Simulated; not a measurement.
Entries from a set of simulations; values are calculated unless marked as measured.

**Zr(0001) / 5.0 Å / 5 layers Hf(0001) / 4.5 Å / Zr(0001) under bias**

The cell holds 25 atoms: 20 Zr and 5 Hf. Its edges and angles: a = 3.232 Å, b = 3.232 Å, c = 79.719 Å, α = 90.0°, β = 90.0°, γ = 120.0°. It derives from Zr and Hf. Regions: left lead, 10 atoms (10 Zr); right lead, 10 atoms (10 Zr); film, 5 atoms (5 Hf). Vacuum lies along c.

| Item | Value |
| --- | --- |
| method | plane-wave DFT, PBE, PAW files; density and current solved under bias between two reservoirs (Landauer), atoms on ideal sites; PAW set soft_1 |
| program | unnamed code |
| settings of one run | cutoff 420 eV, 7×7×1 k-mesh, Fermi-Dirac occupations, smearing width 0.1 eV, lead face Zr(0001), film Hf(0001), film layers 5, gap left 5 Å, gap right 4.5 Å, PAW set soft 1 |
| cost | 2 runs, 36 min in all on 4 threads of Arm Neoverse V1, shared host (the runs of this entry) |
| notes | The program’s warnings: xc potential rough in thin density. On every other k-point the current with the probe differs by up to 4.6 % (at 0.5 V), a sign, though no proof, that the mesh serves. Spin-orbit coupling is left out, which matters for Hf. |
| conductance at 0 V, with the probe | 4.6e13 S/m² |
| current density at 0.5 V, with the probe | 2.04e13 A/m² |
| voltage drop at 0.5 V, with the probe | 0.457 V |

With the voltage probe the junction passes 2.0e13 A/m² at 0.5 V and has a conductance of 4.6e13 S/m² at 0 V. With 0.054 G0 per surface cell the junction lies between tunnelling and contact.

[Hosts, paths, dates, database ids (printed as entryN), source tags and the programs' standing remarks are cut or masked in the printed files.]
